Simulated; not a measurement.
# OCH3 on Ti(0001), fcc start, 2x2 cell: work function, bands and core levels

Wanted: core-level shifts and unfolded surface bands for OCH3 on Ti(0001), fcc start, 2x2 cell.

Calculated with an electronic-structure code; DFT, PBE, plane-wave PAW, default files, scalar-relativistic.

### Step 1. The structure

The cell holds 4 atoms: 4 Ti. Its edges and angles: a = 2.940 Å, b = 2.940 Å, c = 21.975 Å, α = 90.0°, β = 90.0°, γ = 60.0°. It derives from Ti. Vacuum lies along c.

### Step 2. The clean face

The clean face is the reference for what the added atoms change.

File input.yaml:

```yaml
crystal:
  lattice:
    - [2.94, 0.0, 0.0]
    - [1.47, 2.5461146871, 0.0]
    - [0.0, 0.0, 21.975]
  atoms:
    - { symbol: Ti, position: [0.0, 0.0, 0.658703072] }
    - { symbol: Ti, position: [0.666666667, 0.666666667, 0.552901024] }
    - { symbol: Ti, position: [0.0, 0.0, 0.447098976] }
    - { symbol: Ti, position: [0.666666667, 0.666666667, 0.341296928] }
kpoints:
  mp_grid: { grid: [18, 18, 1] }
scf:
  occupations: { method: fermi_dirac, width: 0.05 }
  n_extra_bands: 12
hamiltonian:
  xc: pbe
  pseudopotentials: { kind: paw }
output:
  forces: true
  write_potential: true
  volumetric_format: []
  dos:
    projected: true
    de: 0.05
    e_range: [-30, 12]
    method: { smearing: { sigma: 0.1, scheme: gaussian } }
efield:
  axis: 3
  dipole_correction: true
relax:
  f_tol: 0.03
  max_steps: 50
  constraints: [{ sites: [2, 3] }]
```

Run with:

```sh
> dft run input.yaml --threads 8 --pin off --max-ram 20480MiB --backend cpu --events-out ev --progress --plain --runs-dir out
```

Numbers of over 12 decimals in the logs are rounded to 6 here.

Log:

```text
scf.n_extra_bands = 12 over 24 filled bands (N_el = 48.0): the run solves 36 bands
Engine: dft, aarch64-unknown-linux-gnu
Pseudopotentials: kind: paw
Pseudopotential: Ti, paw, valence charge 12, recommended cutoff 420 eV (normal), Ti.paw
Functional definition: PBE
  parameter kappa = 0.804
  parameter beta = 0.066725
  exchange = pbe_x(kappa = kappa, mu = beta*pi^2/3)
  correlation = pbe_c(beta = beta)
Crystal: 4 atoms, lattice volume = 164.496 Å³
Basis set: ecut = 420 eV, 3169 PW (Γ), exchange–correlation on 40×40×300 points (8 copies of the dense FFT grid, shifted against one another)
Bands: 36, of which v1, the nominal top of the filled ones, is band 24 counted from 1 (23 counted from 0)
Symmetry: 6 space group operations
k-points: 37 of 324 (time reversal used)
Non-local potential: Ti, projectors of the file, l = 0: 3, l = 1: 2, l = 2: 3, l = 3: 1
PAW form: soft (Blöchl's): semilocal exchange-correlation on the pseudo side does not see the compensation charge
PAW one-centre angular grid: Ti, 590 points (default); XC on 64 Gauss nodes
Initial density: superposition of atomic densities (neutral atoms: chi_scale 0, normalization atom), corrected by the library's trained network
Initial wavefunctions: pseudopotential atomic-orbital guess
Functional: x = pbe(κ = 0.804, μ = 0.219515), c = pbe(β = 0.066725)
SCF iter   1: F=—  HF=-9996.753415 eV  |F-HF|=—  |Δ(HF+E_count)|=         —  Δρ=7.39e-3  dr2=4.71e-1  ethr=1.77e-3  p=0.000 e·Å  D=1.28e-13 V/Å  ΔV_dip=-0.00 eV  dr2_dipole=6.08e-8  V_vac-E_F(+/−)=4.13/4.13 eV  ⟨swp⟩=6.5  Hψ=5694  notcnv=0  defer=11
efield: sawtooth ramp at fractional position 0.9500 (placed from the atoms, in the widest stretch of the axis that holds none; the zero of the levels goes with the place), width 0.1000; the density the first Hamiltonian is built on has a dipole p = 0.000 e·Å; the dipole correction subtracts the counter field D = 1.28e-13 V/Å, which shifts the + side's vacuum level by -0.00 eV against the − side's; the planar-averaged density in the ramp window peaks in size at 1.7e-4 e/Å³
preconditioner: auto → LDOS  [metal: Δε(μ)=0.007 eV  Ē_g=3.047 eV  σ=0.050 eV  W_gap=0.03  n_scr=14 (ndim 8)  ℏωp=11.6 eV  f_vac=0.495  D(μ)=8.64/eV (n_scr^D=98)  β→1.0]
SCF iter   2: F=—  HF=-9996.743258 eV  |F-HF|=—  |Δ(HF+E_count)|=   1.02e-2  Δρ=2.68e-3  dr2=3.00e-2  ethr=9.82e-4  p=-0.000 e·Å  D=-4.58e-5 V/Å  ΔV_dip=0.00 eV  dr2_dipole=7.87e-6  V_vac-E_F(+/−)=4.40/4.40 eV  ⟨swp⟩=2.0  Hψ=1845  notcnv=0  defer=31
SCF iter   3: F=—  HF=-9996.742977 eV  |F-HF|=—  |Δ(HF+E_count)|=   2.81e-4  Δρ=9.14e-4  dr2=3.90e-3  ethr=6.25e-5  p=-0.000 e·Å  D=-7.91e-6 V/Å  ΔV_dip=0.00 eV  dr2_dipole=1.12e-5  V_vac-E_F(+/−)=4.40/4.40 eV  ⟨swp⟩=2.1  Hψ=1927  notcnv=0  defer=52
SCF iter   4: F=—  HF=-9996.742847 eV  |F-HF|=—  |Δ(HF+E_count)|=   1.30e-4  Δρ=2.48e-4  dr2=1.25e-4  ethr=8.13e-6  p=-0.000 e·Å  D=-2.11e-5 V/Å  ΔV_dip=0.00 eV  dr2_dipole=7.83e-9  V_vac-E_F(+/−)=4.43/4.43 eV  ⟨swp⟩=2.0  Hψ=1555  notcnv=0  defer=48
SCF iter   5: F=—  HF=-9996.742906 eV  |F-HF|=—  |Δ(HF+E_count)|=   5.91e-5  Δρ=1.31e-4  dr2=5.36e-5  ethr=2.60e-7  p=0.000 e·Å  D=1.00e-5 V/Å  ΔV_dip=-0.00 eV  dr2_dipole=4.12e-7  V_vac-E_F(+/−)=4.45/4.45 eV  ⟨swp⟩=3.2  Hψ=2343  notcnv=0  defer=48
SCF iter   6: F=-9996.742905 eV  HF=-9996.742913 eV  |F-HF|=8.31e-6  |Δ(HF+E_count)|=   7.38e-6  Δρ=4.91e-5  dr2=1.25e-5  ethr=4.69e-8  p=0.000 e·Å  D=3.31e-6 V/Å  ΔV_dip=-0.00 eV  dr2_dipole=3.26e-8  V_vac-E_F(+/−)=4.46/4.46 eV  ⟨swp⟩=12.7  Hψ=9952  notcnv=0
SCF 1 converged in 6 iterations: F = -9996.742905 eV  dr2 = 1.25e-5
  greatest PAW one-centre occupation: 0.999 electrons in one spin orbital (limit 2), on the Ti atom at site 1 (counted from 0), in its partial waves of l = 0
relax step   1: F+E_penalty+E_count = -9996.74290489 eV  Δ(F+E_penalty+E_count) = +0.000e0 eV  max|allowed force component| = 7.012e-1 eV/Å  Δτ_max = 0.0000 Å  (6 SCF iters, dr2 threshold 2.25e-5 eV, accepted)
Initial density: handed on by an earlier stage of this run
Initial wavefunctions: those handed on with the density
SCF iter   1: F=—  HF=-9996.941472 eV  |F-HF|=—  |Δ(HF+E_count)|=         —  Δρ=1.61e-2  dr2=4.30e0  ethr=3.10e-3  p=0.000 e·Å  D=3.56e-6 V/Å  ΔV_dip=-0.00 eV  dr2_dipole=9.71e-1  V_vac-E_F(+/−)=4.48/4.48 eV  ⟨swp⟩=4.5  Hψ=3710  notcnv=0  defer=2
efield: sawtooth ramp at fractional position 0.9500 (handed on by an earlier solve), width 0.1000; the density the first Hamiltonian is built on has a dipole p = 0.000 e·Å; the dipole correction subtracts the counter field D = 3.56e-6 V/Å, which shifts the + side's vacuum level by -0.00 eV against the − side's; the planar-averaged density in the ramp window peaks in size at 1.4e-5 e/Å³
preconditioner: auto → LDOS  [metal: Δε(μ)=0.006 eV  Ē_g=3.138 eV  σ=0.050 eV  W_gap=0.03  n_scr=14 (ndim 8)  ℏωp=11.6 eV  f_vac=0.503  D(μ)=7.29/eV (n_scr^D=72)  β→1.0]
SCF iter   2: F=—  HF=-9996.822133 eV  |F-HF|=—  |Δ(HF+E_count)|=   1.19e-1  Δρ=8.09e-3  dr2=4.53e-1  ethr=3.10e-3  p=0.013 e·Å  D=1.38e-2 V/Å  ΔV_dip=-0.30 eV  dr2_dipole=5.73e-3  V_vac-E_F(+/−)=4.17/4.47 eV  ⟨swp⟩=2.0  Hψ=2274  notcnv=0  defer=43
SCF iter   3: F=—  HF=-9996.785849 eV  |F-HF|=—  |Δ(HF+E_count)|=   3.63e-2  Δρ=2.53e-3  dr2=6.08e-2  ethr=9.43e-4  p=0.006 e·Å  D=7.08e-3 V/Å  ΔV_dip=-0.16 eV  dr2_dipole=1.10e-2  V_vac-E_F(+/−)=4.33/4.48 eV  ⟨swp⟩=2.1  Hψ=1999  notcnv=0  defer=43
SCF iter   4: F=—  HF=-9996.781000 eV  |F-HF|=—  |Δ(HF+E_count)|=   4.85e-3  Δρ=8.99e-4  dr2=1.02e-2  ethr=1.27e-4  p=0.007 e·Å  D=7.43e-3 V/Å  ΔV_dip=-0.16 eV  dr2_dipole=3.84e-3  V_vac-E_F(+/−)=4.32/4.49 eV  ⟨swp⟩=2.1  Hψ=1990  notcnv=0  defer=43
SCF iter   5: F=—  HF=-9996.780998 eV  |F-HF|=—  |Δ(HF+E_count)|=   1.45e-6  Δρ=1.95e-4  dr2=1.81e-4  ethr=2.13e-5  p=0.007 e·Å  D=7.32e-3 V/Å  ΔV_dip=-0.16 eV  dr2_dipole=5.31e-5  V_vac-E_F(+/−)=4.33/4.49 eV  ⟨swp⟩=1.1  Hψ=1335  notcnv=0  defer=43
SCF iter   6: F=—  HF=-9996.781011 eV  |F-HF|=—  |Δ(HF+E_count)|=   1.26e-5  Δρ=7.77e-5  dr2=3.08e-5  ethr=3.76e-7  p=0.006 e·Å  D=7.14e-3 V/Å  ΔV_dip=-0.16 eV  dr2_dipole=6.00e-6  V_vac-E_F(+/−)=4.33/4.49 eV  ⟨swp⟩=2.0  Hψ=1610  notcnv=0  defer=43
SCF iter   7: F=-9996.781017 eV  HF=-9996.781017 eV  |F-HF|=1.08e-7  |Δ(HF+E_count)|=   6.52e-6  Δρ=2.86e-5  dr2=2.25e-6  ethr=6.40e-8  p=0.006 e·Å  D=7.01e-3 V/Å  ΔV_dip=-0.15 eV  dr2_dipole=4.69e-7  V_vac-E_F(+/−)=4.34/4.49 eV  ⟨swp⟩=14.6  Hψ=10047  notcnv=0
SCF 2 converged in 7 iterations: F = -9996.781017 eV  dr2 = 2.25e-6
  greatest PAW one-centre occupation: 0.999 electrons in one spin orbital (limit 2), on the Ti atom at site 2 (counted from 0), in its partial waves of l = 0
relax step   2: F+E_penalty+E_count = -9996.78101737 eV  Δ(F+E_penalty+E_count) = -3.811e-2 eV  max|allowed force component| = 4.815e-1 eV/Å  Δτ_max = 0.1362 Å  (7 SCF iters, dr2 threshold 3.07e-5 eV, accepted)
iter 1 solved again at ethr=1.00e-3 eV; its pass at ethr=3.10e-3 eV (dr2=4.80e-1 eV) is discarded
SCF iter   1: F=—  HF=-9996.820020 eV  |F-HF|=—  |Δ(HF+E_count)|=         —  Δρ=5.96e-3  dr2=3.96e-1  ethr=1.00e-3  p=0.006 e·Å  D=7.01e-3 V/Å  ΔV_dip=-0.15 eV  dr2_dipole=6.13e-3  V_vac-E_F(+/−)=4.33/4.48 eV  ⟨swp⟩=1.0  Hψ=4421  notcnv=0  defer=38
efield: sawtooth ramp at fractional position 0.9500 (handed on by an earlier solve), width 0.1000; the density the first Hamiltonian is built on has a dipole p = 0.006 e·Å; the dipole correction subtracts the counter field D = 7.01e-3 V/Å, which shifts the + side's vacuum level by -0.15 eV against the − side's; the planar-averaged density in the ramp window peaks in size at 1.4e-5 e/Å³
preconditioner: auto → LDOS  [metal: Δε(μ)=0.017 eV  Ē_g=3.079 eV  σ=0.050 eV  W_gap=0.09  n_scr=14 (ndim 8)  ℏωp=11.6 eV  f_vac=0.498  D(μ)=8.29/eV (n_scr^D=98)  β→1.0]
SCF iter   2: F=—  HF=-9996.802402 eV  |F-HF|=—  |Δ(HF+E_count)|=   1.76e-2  Δρ=3.08e-3  dr2=6.95e-2  ethr=8.25e-4  p=0.002 e·Å  D=2.10e-3 V/Å  ΔV_dip=-0.05 eV  dr2_dipole=2.28e-4  V_vac-E_F(+/−)=4.45/4.50 eV  ⟨swp⟩=2.1  Hψ=1820  notcnv=0  defer=38
SCF iter   3: F=—  HF=-9996.799611 eV  |F-HF|=—  |Δ(HF+E_count)|=   2.79e-3  Δρ=8.66e-4  dr2=5.60e-3  ethr=1.45e-4  p=0.004 e·Å  D=3.96e-3 V/Å  ΔV_dip=-0.09 eV  dr2_dipole=5.02e-5  V_vac-E_F(+/−)=4.40/4.49 eV  ⟨swp⟩=2.0  Hψ=1965  notcnv=0  defer=41
SCF iter   4: F=—  HF=-9996.799240 eV  |F-HF|=—  |Δ(HF+E_count)|=   3.71e-4  Δρ=2.70e-4  dr2=2.30e-4  ethr=1.17e-5  p=0.003 e·Å  D=3.58e-3 V/Å  ΔV_dip=-0.08 eV  dr2_dipole=6.97e-7  V_vac-E_F(+/−)=4.41/4.49 eV  ⟨swp⟩=2.0  Hψ=1606  notcnv=0  defer=43
SCF iter   5: F=-9996.799253 eV  HF=-9996.799252 eV  |F-HF|=8.52e-7  |Δ(HF+E_count)|=   1.22e-5  Δρ=7.43e-5  dr2=1.18e-5  ethr=3.02e-8  p=0.003 e·Å  D=3.50e-3 V/Å  ΔV_dip=-0.08 eV  dr2_dipole=8.53e-7  V_vac-E_F(+/−)=4.41/4.49 eV  ⟨swp⟩=13.4  Hψ=11227  notcnv=0
SCF 3 converged in 5 iterations: F = -9996.799253 eV  dr2 = 1.18e-5
relax step   3: F+E_penalty+E_count = -9996.79925278 eV  Δ(F+E_penalty+E_count) = -1.824e-2 eV  max|allowed force component| = 8.403e-3 eV/Å  Δτ_max = 0.0668 Å  (5 SCF iters, dr2 threshold 1.45e-5 eV, accepted)
[...]
relax step   4: F+E_penalty+E_count = -9996.79926024 eV  Δ(F+E_penalty+E_count) = -7.453e-6 eV  max|allowed force component| = 6.557e-3 eV/Å  Δτ_max = 0.0000 Å  (5 SCF iters, accepted)
SCF iter   1: F=—  HF=-9996.799565 eV  |F-HF|=—  |Δ(HF+E_count)|=         —  Δρ=1.06e-3  dr2=2.18e-2  ethr=1.32e-4  p=0.003 e·Å  D=3.56e-3 V/Å  ΔV_dip=-0.08 eV  dr2_dipole=5.05e-3  V_vac-E_F(+/−)=4.41/4.48 eV  ⟨swp⟩=2.0  Hψ=2252  notcnv=0  defer=9
efield: sawtooth ramp at fractional position 0.9500 (handed on by an earlier solve), width 0.1000; the density the first Hamiltonian is built on has a dipole p = 0.003 e·Å; the dipole correction subtracts the counter field D = 3.56e-3 V/Å, which shifts the + side's vacuum level by -0.08 eV against the − side's; the planar-averaged density in the ramp window peaks in size at 1.4e-5 e/Å³
preconditioner: auto → LDOS  [metal: Δε(μ)=0.007 eV  Ē_g=3.087 eV  σ=0.050 eV  W_gap=0.04  n_scr=14 (ndim 8)  ℏωp=11.6 eV  f_vac=0.498  D(μ)=8.12/eV (n_scr^D=86)  β→1.0]
SCF iter   2: F=—  HF=-9996.799266 eV  |F-HF|=—  |Δ(HF+E_count)|=   2.98e-4  Δρ=3.37e-4  dr2=7.20e-4  ethr=4.54e-5  p=0.004 e·Å  D=3.91e-3 V/Å  ΔV_dip=-0.09 eV  dr2_dipole=1.98e-5  V_vac-E_F(+/−)=4.40/4.48 eV  ⟨swp⟩=1.0  Hψ=1628  notcnv=0  defer=9
SCF iter   3: F=—  HF=-9996.799265 eV  |F-HF|=—  |Δ(HF+E_count)|=   1.76e-6  Δρ=1.31e-4  dr2=1.15e-4  ethr=1.50e-6  p=0.003 e·Å  D=3.72e-3 V/Å  ΔV_dip=-0.08 eV  dr2_dipole=1.20e-5  V_vac-E_F(+/−)=4.40/4.48 eV  ⟨swp⟩=1.4  Hψ=1306  notcnv=0  defer=9
SCF iter   4: F=—  HF=-9996.799256 eV  |F-HF|=—  |Δ(HF+E_count)|=   8.39e-6  Δρ=1.56e-5  dr2=1.77e-6  ethr=2.39e-7  p=0.003 e·Å  D=3.68e-3 V/Å  ΔV_dip=-0.08 eV  dr2_dipole=2.07e-7  V_vac-E_F(+/−)=4.40/4.48 eV  ⟨swp⟩=2.0  Hψ=1463  notcnv=0  defer=9
SCF iter   5: F=—  HF=-9996.799270 eV  |F-HF|=—  |Δ(HF+E_count)|=   1.38e-5  Δρ=9.76e-6  dr2=8.44e-7  ethr=2.08e-10  p=0.003 e·Å  D=3.64e-3 V/Å  ΔV_dip=-0.08 eV  dr2_dipole=2.13e-7  V_vac-E_F(+/−)=4.40/4.48 eV  ⟨swp⟩=11.9  Hψ=8592  notcnv=0
SCF iter   6: F=-9996.799270 eV  HF=-9996.799270 eV  |F-HF|=7.52e-9  |Δ(HF+E_count)|=   1.40e-8  Δρ=2.67e-6  dr2=2.35e-8  ethr=2.08e-10  p=0.003 e·Å  D=3.61e-3 V/Å  ΔV_dip=-0.08 eV  dr2_dipole=5.55e-9  V_vac-E_F(+/−)=4.41/4.48 eV  ⟨swp⟩=8.6  Hψ=7913  notcnv=0
SCF 5 converged in 6 iterations: F = -9996.799270 eV  dr2 = 2.35e-8
relax step   5: F+E_penalty+E_count = -9996.79927011 eV  Δ(F+E_penalty+E_count) = -9.870e-6 eV  max|allowed force component| = 5.147e-3 eV/Å  Δτ_max = 0.0064 Å  (6 SCF iters, accepted)
NSCF: frozen V_eff on 37 k-points
the band table was solved once a step of the walk had ended and its energy, with any forces and stress, was formed, with the checks that follow a solve (6392 applications of the Hamiltonian). They found nothing against the state; the energy, forces and stress were not computed again (output.eigenvalues in the input reference)
WARN: The output density's exchange-correlation potential varies sharply where the density is thin. Do not read a vacuum level from v_tot or v_xc, or from such a field of the output density. On a cell that repeats whose density bears no net charge and no dipole along the vacuum's axis use v_es (v_loc + v_h of the components); under efield.dipole_correction with no amplitude use v_es + v_field, which holds any externa [...]
SCF converged after 6 iterations
Free energy (F): -9996.799270 eV
Harris-Foulkes:  -9996.799270 eV  (|F-HF|=7.52e-9)
Internal energy: -9996.733023 eV  (E = F + TS)
E sigma→0 (E₀):  -9996.766147 eV
Entropy (-TS):   -0.066247 eV (-16.562 meV/atom)
Fermi energy:    3.239086 eV
Dipole field:    D = 0.003495 V/Å  (p = 0.003178 e·Å, saw-weighted, corrected)
Work function:   Φ+ = 4.4068 eV   Φ− = 4.4836 eV
Levels:          The Fermi level and band energies are counted from a zero that moves with the ramp; work functions are not
--- Per-component energies (eV) ---
  E_band       = -1115.332014
  E_kinetic    = 1086.479503
  E_local      = -38554.866257  (includes V_loc(G=0)·N_el)
  E_nonlocal   = 34.203733
  E_hartree    = 18743.724081
  E_xc         = -387.284996
  E_vxc        = -484.237308  (∫ρ·V_xc dr)
  E_paw        = -4190.839467  (= ΣΔE_a)
  E_vpaw       = -684.380514  (= ΣTr[D̂ρ^β])
  E_aug_tail   = 0.000476  (compensation charges beyond the density's cutoff)
  E_efield     = 0.000006  (sawtooth field / dipole correction)
  E_vefield    = -0.000485  (∫n·V_field dr)
  E_ewald      = 13271.849899
  E_smearing   = -0.066247  (= −TS)
  E_closure    = -0.000000  (closes the sum)
  Σ components = -9996.799270   (vs F -9996.799270, Δ=0.00e0)
--- Forces (eV/Å), atoms counted from 1 ---
  atom   1  Ti     0.00000000     0.00000000     0.00145703
  atom   2  Ti    -0.00000000     0.00000000     0.00514699
  atom   3  Ti     0.00000000     0.00000000    -0.61537145
  atom   4  Ti    -0.00000000     0.00000000     0.60872941
  max |Σ_I F_I| component: 3.80e-5 eV/Å
--- Band table (eV; the first three rows and the last of 37) ---
  k-point 0: bands = [... 20 lower, 2.9799, 3.2280, 3.6801, 3.7355, 3.8833, 3.8833, 3.9562, 3.9562, ... 8 higher]
  k-point 1: bands = [... 20 lower, 2.9535, 3.2194, 3.5882, 3.6563, 3.8493, 3.9308, 3.9316, 4.0074, ... 8 higher]
  k-point 2: bands = [... 20 lower, 2.8570, 3.1426, 3.3605, 3.5544, 3.6995, 3.8114, 4.0037, 4.0618, ... 8 higher]
  k-point 36: bands = [... 20 lower, 2.0654, 2.4456, 2.5173, 3.1842, 3.1915, 3.3226, 3.3631, 3.5119, ... 8 higher]
--- Relaxed structure (5 steps of the walk, 5 accepted, 0 SCFs on fresh bases) ---
  F+E_penalty+E_count = -9996.79927011 eV   max|allowed force component| = 5.147e-3 eV/Å
  atoms:
    - { symbol: Ti, position: [0, 0, 0.655254] }
    - { symbol: Ti, position: [0.666667, 0.666667, 0.556889] }
    - { symbol: Ti, position: [0.0, 0.0, 0.447098976] }
    - { symbol: Ti, position: [0.666667, 0.666667, 0.341297] }
```

It took 20 s on 8 threads of Arm Neoverse N1, shared host; peak memory 0.71 GiB.

Step by step:

```tsv
step	energy less that of the first step (eV)	largest force component (eV/Å)
1	0.0000	0.7012
2	-0.0381	0.4815
3	-0.0563	0.0084
4	-0.0564	0.0066
5	-0.0564	0.0051
```

The run keeps the 6 symmetry operations that it works with, so distortions that break them were not tested.

The atoms that moved most (Å):

```tsv
atom	dx	dy	dz	length
Ti2	0.000	0.000	0.088	0.088
Ti1	0.000	0.000	-0.076	0.076
```

Numbers from this step:

- free energy: -9996.7993 eV
- energy at zero smearing: -9996.7661 eV
- smearing term TS: 0.06625 eV
- Fermi energy: 3.239 eV
- symmetry operations: 6
- zero of energy: Fermi level
- share of occupied states in no projected shell: 0.0327 of the occupied states in the window
- DOS at the Fermi level: 8.185 states/eV/cell
- work function, upper face: 4.405 eV
- work function, lower face: 4.484 eV

This run's widths, added to any smearing of the DOS itself: Gaussian 0.2 eV, Lorentzian 0.1 eV. Table of intensity by binding energy, zero at the Fermi level; values in % of the maximum within 13 eV:

```tsv
binding energy (eV)	21.2 eV	40.8 eV	600 eV	1486.7 eV	8047.8 eV
-1.25	0.682	0.730	0.689	0.729	0.564
-1.00	0.929	0.999	0.934	0.979	0.733
-0.75	1.37	1.48	1.37	1.42	1.02
-0.50	2.36	2.59	2.35	2.40	1.65
-0.25	6.77	7.52	6.68	6.73	4.35
0.00	47.6	53.7	46.8	46.7	29.3
0.25	73.1	84.0	71.7	71.6	46.8
0.50	67.0	72.1	66.5	66.6	40.7
0.75	97.1	96.8	97.5	97.8	56.2
1.00	85.2	89.4	82.5	77.2	34.6
1.25	70.0	73.7	67.4	62.6	28.0
1.50	54.4	53.6	54.5	55.5	36.6
1.75	57.9	54.9	60.2	66.8	58.4
2.00	54.1	52.4	58.7	72.7	83.1
2.25	41.9	40.1	48.4	67.7	94.7
2.50	26.8	24.9	34.2	56.2	95.0
2.75	14.7	13.9	21.9	43.2	85.0
3.00	8.06	7.86	15.0	35.5	78.1
3.25	5.38	5.40	11.7	30.5	70.6
3.50	3.66	3.74	9.28	26.0	62.2
3.75	2.40	2.39	7.47	22.8	56.5
4.00	1.47	1.45	5.34	17.0	42.7
4.25	1.30	1.30	5.86	19.7	50.4
4.50	0.926	0.946	4.53	15.4	39.7
4.75	0.763	0.774	4.25	14.9	38.9
5.00	0.461	0.451	2.49	8.84	23.2
5.25	0.377	0.359	2.30	8.39	22.2
5.50	0.314	0.295	2.05	7.54	20.0
5.75	0.229	0.219	1.22	4.33	11.4
6.00	0.155	0.154	0.362	1.01	2.44
6.25	0.130	0.131	0.211	0.463	0.988
6.50	0.116	0.117	0.169	0.334	0.666
6.75	0.104	0.105	0.144	0.267	0.508
7.00	0.0941	0.0952	0.126	0.223	0.409
7.25	0.0857	0.0868	0.112	0.192	0.341
```

The planar mean, electrostatic potential oscillates, so the rows of the table below give means over windows of 1 Å about each position, cut where the curve ends. Its maxima inside the range that stand out by 2 % of the span (Å: eV): 8.6: -0.321, 11.0: -0.0502, 13.3: -1.41. Its minima: 7.5: -12.9, 9.8: -12.7, 12.2: -12.6, 14.4: -12.8.

From the Fermi level. The planar mean, electrostatic potential by z; means over each step:

```tsv
z (Å)	planar mean, electrostatic potential (eV)
0	4.45
1	4.48
2	4.48
3	4.48
4	4.46
5	4.21
6	2.20
7	-8.09
8	-7.75
9	-3.98
10	-10.7
11	-1.76
12	-10.2
13	-5.13
14	-8.97
15	-6.86
16	2.57
17	4.19
18	4.38
19	4.40
20	4.41
21	4.41
```

The spectra weight each projected shell by its atomic cross section (Dirac–Hartree–Slater) and angular factor, for unpolarised light with the analyser at 54.7° from the beam. Broadening, on top of any smearing of the DOS itself: a Gaussian of 0.2 eV and a Lorentzian of 0.1 eV plus 0 times the binding energy (full widths), Fermi edge at 20 K. Each atom is damped by exp[−depth/(λ cos θ)], θ = 75° from the normal, λ from the universal curve. Curves are cut 10 eV under the photon energy, above any shell that the free atom's threshold puts out of reach, or at the lower edge of the window: 7.5 eV at 21.2 eV, 7.5 eV at 40.8 eV, 7.5 eV at 600 eV, 7.5 eV at 1486.7 eV and 7.5 eV at 8047.8 eV. Dipole terms alone, which is rough above 3 keV; no background, satellites or final-state effects.

How the area divides among the shells (%):

```tsv
shell	21.2 eV	40.8 eV	600 eV	1486.7 eV	8047.8 eV
Ti 4s	1.0	1.0	14.3	42.8	94.0
Ti 4p*	0.1	0.0	1.0	1.8	1.0
Ti 3d	98.9	99.0	84.7	55.4	5.0
```

Cross sections used, in Mb an electron:

```tsv
shell	21.2 eV	40.8 eV	600 eV	1486.7 eV	8047.8 eV
Ti 4s	0.081	0.061	0.0013	2.3e-4	4.7e-6
Ti 4p*	0.049	0.013	5.1e-4	5.3e-5	2.8e-7
Ti 3d	2.5	2.0	0.0024	9.2e-5	7.8e-8
```

At the Fermi level the DOS is 8.18 states/eV a cell, and on the broadened curves Ti 3d holds 85 % of the total there.

[end of part 1 of 5]

[Logs are printed without paths, hosts, clocks, repeated set-up lines and the standing remarks that a program may print on its own settings, such as how far it seeks lower states.]

[Hosts, paths, dates, database ids (printed as entryN), source tags and the programs' standing remarks are cut or masked in the printed files.]

[Maps of the electrostatic potential energy from the program leave out the sawtooth potential of an applied field or a dipole correction, so their vacuum need not be flat; work functions include it.]
